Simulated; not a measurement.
System: ZrS2 (1T monolayer).

The cell holds 3 atoms: 1 Zr and 2 S. Its edges and angles: a = 3.611 Å, b = 3.611 Å, c = 28.900 Å, α = 90.0°, β = 90.0°, γ = 120.0°. Vacuum lies along c.

```xyz
3
Lattice="3.6110 0.0000 0.0000 -1.8055 3.1272 0.0000 0.0000 0.0000 28.9000" Properties=species:S:1:pos:R:3
Zr    0.0000    0.0000   14.4500
S     0.0000    2.0848   15.8869
S     1.8055    1.0424   13.0131
```

The structure was relaxed with LDA. The runs that relaxed it are not among those shown. PAW set soft_2, made with PBE.

Gaps computed with an electronic-structure code without a self-energy: LDA 0.98 eV, LDA+SOC 0.94 eV, r2SCAN 1.43 eV and HSE06 1.90 eV.

**Question.** What gap should G0W0 on LDA give (6×6×1 mesh, 854 empty bands, screening to 110 eV, default PAW files)?

About 2.17 eV: on its mesh the run moves the gap from 0.98 eV by +1.19 eV. Among the scalar-relativistic levels given, HSE06 is nearest (−0.27 eV). Spin-orbit coupling is not in that value; its −0.04 eV at the LDA level would bring it to about 2.14 eV. Bands and cutoff are finite, so the gap is not at the basis limit. The miss can reach some tenths of an eV and take either sign; the mesh is an error of its own. The mesh in the plane is coarse for a sheet; gap and any exciton binding can still move on denser ones. The many-body steps are scalar-relativistic: spin-orbit coupling is not in them.

Measured cost of this study's runs, whether or not they are used above (ZrS2, 3 atoms), all on 1 × NVIDIA H100 80GB HBM3 (shared by up to 6 runs) with 3 threads of AMD EPYC 7R13 (Zen 3), shared host:

| run | level | k-mesh | cutoff | empty bands | screening cutoff | frequencies | wall time |
| --- | --- | --- | --- | --- | --- | --- | --- |
| SCF and bands | LDA | 6×6×1 | 420 eV | – | – | – | 11 s |
| G0W0 | LDA | 6×6×1 | 420 eV | 854 | 110 eV | contour deformation | 43 s |
| SCF and bands | HSE06 | 6×6×1 | 420 eV | – | – | – | 22 s |
| SCF and bands | LDA, spin-orbit | 9×9×1 | 420 eV | – | – | – | 13 s |
| SCF and bands | r2SCAN | 9×9×1 | 500 eV | – | – | – | 12 s |

[Paths, hosts, dates, memory and timing lines, banners, echoed tables and standing remarks are left out of the program output.]

[Logs are printed without paths, hosts, clocks, repeated set-up lines and the standing remarks that a program may print on its own settings, such as how far it seeks lower states.]

[Runs of the session that timed out or met a known fault of the program may be left out.]

[Cells called generated may have been cut or substituted from an entry of the Crystallography Open Database or the Materials Project.]

[Hosts, paths, dates, database ids (printed as entryN), source tags and the programs' standing remarks are cut or masked in the printed files.]
